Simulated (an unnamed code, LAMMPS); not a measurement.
# Charge trapping in a frame of liquid 68TiO2-32SiO2 (mol %) from 3000 K (93 atoms), part 2 of 4

Does an extra electron or hole in a frame of liquid 68TiO2-32SiO2 (mol %) from 3000 K (93 atoms) stay spread out, or do the atoms trap it?

unnamed code; Kohn-Sham DFT, PBE, PAW (set soft_2), plane waves.

The cell: 21 Ti, 10 Si and 62 O. The network of bonds at the start is that of the classical potential that made the cell. The Brillouin zone is sampled at Γ only, in a cell whose shortest periodic width is 12 Å. The liquid is relaxed first.

So far. Step 2 (Single point at the start): The r.m.s. force at the start is 2.9 eV/Å. Step 3 (Relaxation): The relaxation converged after 30 steps, 40.7 eV below its start, with a largest force component of 0.048 eV/Å.

**4. Single point at the relaxed geometry**

One more single point at the end of the walk gives the fuller output and checks the residual forces.

Contents of input.yaml:

```yaml
crystal:
  lattice:
    - [11.90411, 0.0, 0.0]
    - [0.0, 11.90411, 0.0]
    - [0.0, 0.0, 11.90411]
  atoms:
    - { symbol: Ti, position: [0.78531, 0.03926, 0.83031] }
    - { symbol: Ti, position: [0.72046, 0.90213, 0.09343] }
    - { symbol: Ti, position: [0.78688, 0.26194, 0.91994] }
    - { symbol: Ti, position: [0.54619, 0.67415, 0.87304] }
    - { symbol: Ti, position: [0.62776, 0.99829, 0.34076] }
    - { symbol: Ti, position: [0.39848, 0.07542, 0.17859] }
    [... 81 atom lines left out ...]
    - { symbol: O, position: [0.56287, 0.13693, 0.64094] }
    - { symbol: O, position: [0.05004, 0.97921, 0.89406] }
    - { symbol: O, position: [0.85492, 0.75468, 0.30355] }
    - { symbol: O, position: [0.4508, 0.73368, 0.98292] }
    - { symbol: O, position: [0.26783, 0.14416, 0.21252] }
    - { symbol: O, position: [0.69652, 0.65046, 0.89342] }
kpoints:
  mp_grid: { grid: [1, 1, 1] }
hamiltonian:
  xc: pbe
scf:
  occupations: { method: fermi_dirac, width: 0.259 }
output:
  forces: true
  stress: true
  populations: true
  dos:
    method: { smearing: { sigma: 0.1 } }
    de: 0.1
    projected: { site_lists: { O: [O], Si: [Si], Ti: [Ti] } }
  eigenvalues: true
  write_density: true
  write_potential: true
  volumetric_format: npy
  elf: true
```

Launch:

```console
$ dft run input.yaml --threads 4 --pin off --max-ram 8192MiB --backend cpu --events-out ev --progress --plain --runs-dir out
```

Numbers of over 12 decimals in the logs are rounded to 6 here.

Log:

```text
[...]
Crystal: 93 atoms, lattice volume = 1686.906 Å³
Basis set: ecut = 420 eV, 32987 PW (Γ), exchange–correlation on 160×160×160 points (8 copies of the dense FFT grid, shifted against one another)
Bands: 455, of which v1, the nominal top of the filled ones, is band 332 counted from 1 (331 counted from 0)
Symmetry: 1 space group operations
[...]
k-points: 1
[...]
SCF iter   1: F=—  HF=-94142.934202 eV  |F-HF|=—  |Δ(HF+E_count)|=         —  Δρ=3.63e-3  dr2=3.06e-1  ethr=1.77e-3  ⟨swp⟩=6.0  Hψ=1885  notcnv=0
[...]
SCF iter  12: F=-94142.914272 eV  HF=-94142.914272 eV  |F-HF|=1.43e-8  |Δ(HF+E_count)|=   2.78e-8  Δρ=1.35e-6  dr2=3.43e-8  ethr=1.51e-11  ⟨swp⟩=9.0  Hψ=2434  notcnv=0
SCF 1 converged in 12 iterations: F = -94142.914272 eV  dr2 = 3.43e-8
[...]
WARN: The output density's exchange-correlation potential varies sharply where the density is thin. Do not read a vacuum level from v_tot or v_xc, or from such a field of the output density. On a cell that repeats whose density bears no net charge and no dipole along the vacuum's axis use v_es (v_loc + v_h of the components); [...]
SCF converged after 12 iterations
Free energy (F): -94142.914272 eV
[...]
Internal energy: -94142.735187 eV  (E = F + TS)
E sigma→0 (E₀):  -94142.824730 eV
Entropy (-TS):   -0.179085 eV (-1.926 meV/atom)
Fermi energy:    2.836090 eV
[...]
--- Forces (eV/Å), atoms counted from 1 ---
  atom   1  Ti    -0.00940564     0.01076992     0.01313712
  atom   2  Ti     0.00946046     0.00883982     0.00287107
  atom   3  Ti    -0.01159697    -0.02396478    -0.01055598
  atom   4  Ti    -0.01324407    -0.00136374     0.00035407
  atom   5  Ti     0.01430551    -0.00044570    -0.01194753
  atom   6  Ti     0.00581873     0.01135098    -0.01601039
  atom   7  Ti    -0.00124111    -0.01143492    -0.00699007
  atom   8  Ti    -0.01393481    -0.00348769    -0.01635245
  atom   9  Ti     0.04244190     0.00598734    -0.01963684
  atom  10  Ti    -0.00743537    -0.00977497     0.00141374
  atom  11  Ti     0.00821213    -0.00233829    -0.01928417
  atom  12  Ti    -0.02610713     0.01338862     0.01509932
  atom  13  Ti     0.00850551    -0.00667210    -0.01779144
  atom  14  Ti     0.00674368    -0.00419082    -0.00622935
[...]
atom  92  O     -0.00613653     0.00598591     0.00013600
  atom  93  O     -0.00086104    -0.00113011    -0.00658692
  max |Σ_I F_I| component: 1.40e-4 eV/Å
--- Stress (GPa, compression-positive) ---
       -3.848806       1.196021       0.099932
        1.196020      -1.807118      -0.290155
        0.099933      -0.290155      -1.526358
  P = ⅓ Tr σ = -2.3941 GPa (-23.941 kbar)
--- Band table (eV) ---
[...]
--- Löwdin populations: 93 sites ---
  site symbol       q [e]
     0     Ti     10.6276
     1     Ti     10.5962
     2     Ti     10.6672
[...]
92      O      6.6330
  spilling = 0.006180 (of n_electrons = 664.000000)
```

It took 41 s on 4 threads of Arm Neoverse V1, shared host; peak memory 2.4 GiB.

The program notes that the exchange-correlation potential is rough where the density is thin.

Numbers from this run:

| Property | Result |
| --- | --- |
| free energy | -94142.9143 eV |
| free energy per atom | -1012.2894 eV/atom |
| SCF cycles | 12 |
| pressure | -2.394 GPa |
| r.m.s. force component | 0.01246 eV/Å |
| longest force | 0.05708 eV/Å |
| Fermi energy | 2.836 eV |
| gap (highest filled to lowest empty level) | 2.751 eV |
| spilling of the projection | 0.00618 |

Löwdin charges by element and coordination (they lack the spilled electrons, 0.044 e an atom on average):

```
element  coordination  atoms  mean charge (e)  spread   least    most
      O           all     62           -0.681  0.0682  -0.805  -0.558
      O             2     59           -0.678  0.0684  -0.805  -0.558
      O             3      3           -0.735   0.033  -0.769  -0.691
     Si           all     10             1.70   0.014    1.67    1.72
     Ti           all     21             1.39  0.0295    1.33    1.46
     Ti             4     18             1.39  0.0263    1.33    1.43
     Ti             5      3             1.42  0.0371    1.37    1.46
```

Density of states as counts of states in windows of 1 eV (from the Fermi level), total and the larger projections:

```csv
from (eV),to (eV),total,O p,Ti d
-14,-10,0.0,0.0,0.0
-10,-9,5.6,3.7,0.1
-9,-8,4.4,2.9,0.1
-8,-7,10.0,6.6,0.6
-7,-6,17.1,12.5,1.3
-6,-5,41.9,31.0,5.3
-5,-4,89.7,66.2,18.8
-4,-3,90.1,75.3,11.2
-3,-2,90.8,83.0,5.3
-2,-1,22.6,21.4,0.7
-1,1,0.0,0.0,0.0
1,2,27.1,2.6,23.3
2,3,67.5,9.5,52.8
3,4,63.5,12.4,43.3
4,5,43.9,11.0,26.8
```

Between -26 and -14 eV lie 124 more states.

The stored curve holds about 496 of the 664 electrons; the rest, give or take the few that broadening carries across the Fermi level, lie in deeper levels below its range.

The levels nearest the highest filled one (over half full), pooled over k-points and spins:

```
level less the highest filled one (eV)  occupation
                                -0.554        2.00
                                -0.481        2.00
                                -0.400        2.00
                                -0.355        2.00
                                 -0.27        2.00
                                     0        1.99
                                  2.75       0.007
                                  2.79       0.006
                                  2.93       0.004
                                  2.98       0.003
                                  3.01       0.003
                                  3.02       0.003
```

ELF in the ac plane at fractional y = 0.004, with atoms of Ti and Si and O within 0.2 Å of it. It is the smooth field of the valence electrons, not physical close to the nuclei.

Ten even steps from '0' (0.00) to '9' (0.83), each cell a mean:
```
7886201343246631000000268999951003
9999511343121333210000136888630027
9889610122115999862000001233200028
9998510122238977982024531567610015
2443200011137988841148984467524310
0000000000015786356438998222489862
0000000000001211641545897315986984
1000000000000001566731554116998852
6312100000000121122100010003787436
5346521000000234321000000001221157
2368741000000133320000000000000023
1366531000000011100000000000012100
0123210000000000000000000000013320
0000000000000000000011000100002210
0000000000000245531376640000000100
0000000000002579983461561000000000
0000000000002699687365543553100000
0000000110001489788312479997310000
0000000111001135886204885898520000
0000000010002321221003899997410000
0000000000011110000000355542000000
0000000001467752000000000000000000
0000000001589996200000001355420000
1221000111379985100000147999851000
```
Columns run along a (11.9 Å), rows up along c (11.9 Å). Atoms in or near the plane, at fractional coordinates: Ti at (0.63, 0.34), Ti at (0.53, 0.71), Si at (0.32, 0.91), O at (0.43, 0.83), O at (0.72, 0.22), O at (0.88, 0.71), O at (0.48, 0.29).

Valence density in the ac plane at fractional y = 0.004, with atoms of Ti and Si and O within 0.2 Å of it. It is the smooth field of the valence electrons, not physical close to the nuclei.

Values in e/Å³, 13 rows by 16 columns, each cell a mean:
```
1.0 0.8 0.1 0.2 0.3 0.3 0.3 0.1 0.0 0.0 0.0 0.6 2.5 0.6 0.0 0.1
2.6 2.2 0.2 0.2 0.3 0.3 1.9 1.8 0.2 0.0 0.1 0.3 2.3 0.9 0.1 0.2
0.2 0.2 0.1 0.0 0.1 0.2 2.1 2.6 0.8 0.4 1.3 1.1 3.2 1.4 0.4 0.1
0.1 0.1 0.0 0.0 0.0 0.0 0.1 1.2 7.5 2.8 1.1 0.6 0.2 2.1 4.4 0.6
1.2 0.2 0.0 0.0 0.0 0.0 0.0 0.3 1.8 0.6 0.1 0.0 0.0 0.6 1.5 1.7
1.2 0.4 0.1 0.0 0.0 0.0 0.0 0.1 0.1 0.0 0.0 0.0 0.0 0.0 0.1 1.2
0.1 0.1 0.0 0.0 0.0 0.0 0.0 0.0 0.0 0.0 0.0 0.0 0.0 0.0 0.1 0.1
0.0 0.0 0.0 0.0 0.0 0.0 0.0 0.0 0.1 0.7 1.1 0.1 0.0 0.0 0.0 0.0
0.0 0.0 0.0 0.0 0.0 0.0 0.2 1.9 1.2 4.2 6.7 0.6 0.1 0.0 0.0 0.0
0.0 0.0 0.0 0.0 0.0 0.0 0.5 3.8 2.1 0.6 1.3 3.0 0.9 0.0 0.0 0.0
0.0 0.0 0.0 0.0 0.0 0.2 0.6 0.3 0.1 0.1 0.6 3.4 1.1 0.1 0.0 0.0
0.0 0.0 0.0 0.0 0.0 0.4 0.5 0.1 0.0 0.0 0.1 0.2 0.1 0.0 0.0 0.0
0.0 0.0 0.0 0.0 0.1 0.9 1.1 0.2 0.0 0.0 0.0 0.3 0.8 0.2 0.0 0.0
```
Columns run along a (11.9 Å), rows up along c (11.9 Å). Atoms in or near the plane, at fractional coordinates: Ti at (0.63, 0.34), Ti at (0.53, 0.71), Si at (0.32, 0.91), O at (0.43, 0.83), O at (0.72, 0.22), O at (0.88, 0.71), O at (0.48, 0.29).

The highest filled and lowest empty levels differ by 2.75 eV (at Γ alone); a semilocal functional tends to put such gaps too low. In a disordered cell it changes from sample to sample and from frame to frame. Mean Löwdin charges: O -0.68, Si +1.70, Ti +1.39 e (they miss 0.62 % of the electrons, so they add up to more than the cell's charge). The largest share in the top eV of filled states is O p (95 % of the projected weight), and in the lowest eV of empty states Ti d (85 % of the projected weight).

**5. An extra electron, atoms held**

The electron count changes by one with the atoms held: a vertical process, on a uniform background, with spin and a narrow Fermi–Dirac smearing. Its energy against the neutral cell hangs on the program's zero of potential.

Contents of input.yaml:

```yaml
crystal:
  lattice:
    - [11.90411, 0.0, 0.0]
    - [0.0, 11.90411, 0.0]
    - [0.0, 0.0, 11.90411]
  atoms:
    [... the 93 atom lines of step 4 ...]
total_charge: -1
kpoints:
  mp_grid: { grid: [1, 1, 1] }
hamiltonian:
  xc: pbe
scf:
  occupations: { method: fermi_dirac, width: 0.01 }
  lower_state_search: "off"
output:
  forces: true
  stress: true
  populations: true
  dos:
    method: { smearing: { sigma: 0.08 } }
    de: 0.1
    projected: { site_lists: { O: [O], Si: [Si], Ti: [Ti] } }
  eigenvalues: true
  write_density: true
  write_potential: true
  volumetric_format: npy
magnetization:
  spin_polarized: true
  initial_magnetization: 1
```

Log:

```text
[...]
Crystal: 93 atoms, lattice volume = 1686.906 Å³
Basis set: ecut = 420 eV, 32987 PW (Γ), exchange–correlation on 160×160×160 points (8 copies of the dense FFT grid, shifted against one another)
Bands: 426, of which v1, the nominal top of the filled ones, is band 333 counted from 1 (332 counted from 0)
Symmetry: 1 space group operations
[...]
k-points: 1
[...]
Starting moments: Σ|m| = 1 μB on 93 of 93 sites
[...]
SCF iter   1: F=—  HF=-94175.713368 eV  |F-HF|=—  |Δ(HF+E_count)|=         —  Δρ=3.40e-2 (↑3.40e-2 ↓3.25e-2)  dr2=1.44e2  dr2_m=2.89e-1  M=1.000 μB ∫|m|=1.065 μB  β_m=1.00  ethr=3.10e-3  ⟨swp⟩=6.0  Hψ=3086  notcnv=0  defer=146
[...]
spin=Collinear: Resta preconditioning applied to the charge; magnetization (m = ρ↑ − ρ↓) channel mixes plain (no charge-response kernel on spin).
SCF iter   2: F=—  HF=-94152.774644 eV  |F-HF|=—  |Δ(HF+E_count)|=         —  Δρ=2.26e-2 (↑2.26e-2 ↓2.13e-2)  dr2=5.74e1  dr2_m=2.59e-1  M=0.698 μB ∫|m|=0.844 μB  β_m=0.30  ethr=3.10e-3  ⟨swp⟩=2.0  Hψ=1633  notcnv=0  defer=163
[...]
SCF iter   9: F=—  HF=-94138.346577 eV  |F-HF|=—  |Δ(HF+E_count)|=   3.22e-2  Δρ=2.05e-3 (↑2.05e-3 ↓1.31e-3)  dr2=2.55e-1  dr2_m=1.41e-2  M=0.998 μB ∫|m|=1.185 μB  β_m=0.30  ethr=1.00e-4  ⟨swp⟩=8.5  Hψ=1108  notcnv=0  defer=149
[...]
spin-set hold released at iteration 9 (site moments contracting): the magnetisation degrees of freedom join the quasi-Newton model from the next iteration; the mixer history was flushed
SCF iter  10: F=—  HF=-94138.376450 eV  |F-HF|=—  |Δ(HF+E_count)|=   2.99e-2  Δρ=2.79e-3 (↑2.79e-3 ↓1.02e-3)  dr2=3.39e-1  dr2_m=2.99e-2  M=0.999 μB ∫|m|=1.209 μB  β_m=0.30  ethr=3.83e-5  ⟨swp⟩=8.5  Hψ=1079  notcnv=0  defer=144
SCF iter  11: F=—  HF=-94138.400449 eV  |F-HF|=—  |Δ(HF+E_count)|=   2.40e-2  Δρ=2.43e-3 (↑2.43e-3 ↓9.18e-4)  dr2=3.27e-1  dr2_m=1.79e-2  M=1.000 μB ∫|m|=1.216 μB  β_m=0.27  ethr=3.83e-5  ⟨swp⟩=7.5  Hψ=1566  notcnv=0  defer=146
[...]
SCF iter  31: F=-94138.458524 eV  HF=-94138.458524 eV  |F-HF|=3.63e-8  |Δ(HF+E_count)|=  2.62e-10  Δρ=1.03e-6 (↑1.03e-6 ↓1.76e-7)  dr2=4.18e-8  dr2_m=3.73e-9  M=1.000 μB ∫|m|=1.269 μB  β_m=0.26  ethr=2.06e-12  ⟨swp⟩=4.0  Hψ=4023  notcnv=0  recentre
SCF iter  32: F=-94138.458524 eV  HF=-94138.458524 eV  |F-HF|=6.04e-9  |Δ(HF+E_count)|=  9.31e-10  Δρ=4.13e-7 (↑4.13e-7 ↓1.69e-7)  dr2=7.94e-9  dr2_m=6.48e-10  M=1.000 μB ∫|m|=1.269 μB  ethr=2.06e-12  ⟨swp⟩=5.0  Hψ=3621  notcnv=0
SCF 1 converged in 32 iterations: F = -94138.458524 eV  dr2 = 7.94e-9
[...]
SCF converged after 32 iterations
Magnetization: 0.9996 μB (332.9998 up, 332.0002 down)
Absolute magnetization: 1.2685 μB (∫|ρ↑−ρ↓|, with the PAW one-centre terms)
[...]
Per-site moments (μB) at R_I (Å): [(0.050561, 0.764823), (0.030842, 0.742140), (0.016048, 0.740802), (0.015226, 0.738555), (0.097185, 0.745121), [...]
Free energy (F): -94138.458524 eV
[...]
Internal energy: -94138.444610 eV  (E = F + TS)
E sigma→0 (E₀):  -94138.451567 eV
Entropy (-TS):   -0.013915 eV (-0.150 meV/atom)
Fermi energy:    4.541553 eV
[...]
Σ components = -94138.458524   (vs F -94138.458524, Δ=0.00e0)
--- Forces (eV/Å), atoms counted from 1 ---
  atom   1  Ti    -0.06611379     0.06060953     0.19362309
  atom   2  Ti    -0.07414689     0.27572190     0.19488733
  atom   3  Ti    -0.07083985    -0.09484018     0.08052148
  atom   4  Ti     0.03869813    -0.06099500    -0.04247584
[...]
atom  93  O      0.00263292     0.05199902     0.06756988
  max |Σ_I F_I| component: 5.32e-5 eV/Å
--- Stress (GPa, compression-positive) ---
       -3.646817       1.204838       0.079571
        1.204838      -1.670287      -0.269950
        0.079571      -0.269950      -1.412084
  P = ⅓ Tr σ = -2.2431 GPa (-22.431 kbar)
--- Band table (eV) ---
[...]
--- Löwdin populations: 93 sites ---
  site symbol       q [e]    m [muB]
     0     Ti     10.6486     0.0761
     1     Ti     10.6162     0.0503
     2     Ti     10.6825     0.0262
[...]
92      O      6.6414     0.0002
  spilling = 0.006209 (of n_electrons = 665.000000)
```

The job ended after 2.6 min (4 threads; peak memory 3.8 GiB; 10 min of CPU time).

An extra electron, atoms held: the energy stands 4.46 eV above that of the reference, with a moment of 1.00 μB.

The levels nearest the highest filled one (over half full), pooled over k-points and spins:

| level less the highest filled one (eV) | occupation |
| --- | --- |
| -3.32 | 1 |
| -3.07 | 1 |
| -3.07 | 1 |
| 0 | 0.581 |
| 0.0068 | 0.414 |
| 0.0565 | 0.005 |
| 0.0896 | 0 |
| 0.0976 | 0 |

Spin density in the ac plane at fractional y = 0.004, with atoms of Ti and Si and O within 0.2 Å of it.

Values in units of 1e-2 e/Å³, 13 rows by 16 columns, each cell a mean:
```
 0.0  0.0  0.0  0.0  0.0  0.0  0.0  0.0  0.0  0.0  0.0  0.0 -0.3  0.0  0.0  0.0
-0.1 -0.1  0.0  0.0  0.0  0.0  0.0  0.0  0.0  0.0  0.0  0.7  1.5  0.3  0.0  0.0
 0.0  0.0  0.0  0.0  0.0  0.0  0.0  0.0  0.4  0.2 -0.1  0.3  2.2  0.3  0.0  0.0
 0.0  0.0  0.0  0.0  0.0  0.0  0.0  0.3  1.9  0.6  0.0  0.0  0.4 -0.1 -0.3  0.0
 0.2  0.0  0.0  0.0  0.0  0.0  0.0  0.1  0.9  0.2  0.0  0.0  0.0  0.0  0.0  0.3
 0.1  0.0  0.0  0.0  0.0  0.0  0.0  0.0  0.0  0.0  0.0  0.0  0.0  0.0  0.0  0.0
 0.0  0.0  0.0  0.0  0.0  0.0  0.0  0.0  0.0  0.0  0.0  0.0  0.0  0.0  0.0  0.0
 0.0  0.0  0.0  0.0  0.0  0.0  0.0  0.0  0.1  0.5  1.2  0.2  0.0  0.0  0.0  0.0
 0.0  0.0  0.0  0.0  0.0  0.0  0.0 -0.5  0.1  4.3  6.9  0.3  0.0  0.0  0.0  0.0
 0.0  0.0  0.0  0.0  0.0  0.1  0.1 -1.0 -0.5  0.7  0.4 -0.3 -0.1  0.0  0.0  0.0
 0.0  0.0  0.0  0.0  0.0  0.4  2.8  0.8  0.0  0.0 -0.1 -0.5 -0.1  0.0  0.0  0.0
 0.0  0.0  0.0  0.0  0.0  0.1  0.3  0.1  0.0  0.0  0.0  0.2  0.2  0.0  0.0  0.0
 0.0  0.0  0.0  0.0  0.0  0.0  0.0  0.0  0.0  0.0  0.0  0.0  0.0  0.0  0.0  0.0
```
Columns run along a (11.9 Å), rows up along c (11.9 Å). Atoms in or near the plane, at fractional coordinates: Ti at (0.63, 0.34), Ti at (0.53, 0.71), Si at (0.32, 0.91), O at (0.43, 0.83), O at (0.72, 0.22), O at (0.88, 0.71), O at (0.48, 0.29).

(Part 2 of 4 ends here.)

[Logs are printed without paths, hosts, clocks, repeated set-up lines and the standing remarks that a program may print on its own settings, such as how far it seeks lower states.]

[Hosts, paths, dates, database ids (printed as entryN), source tags and the programs' standing remarks are cut or masked in the printed files.]
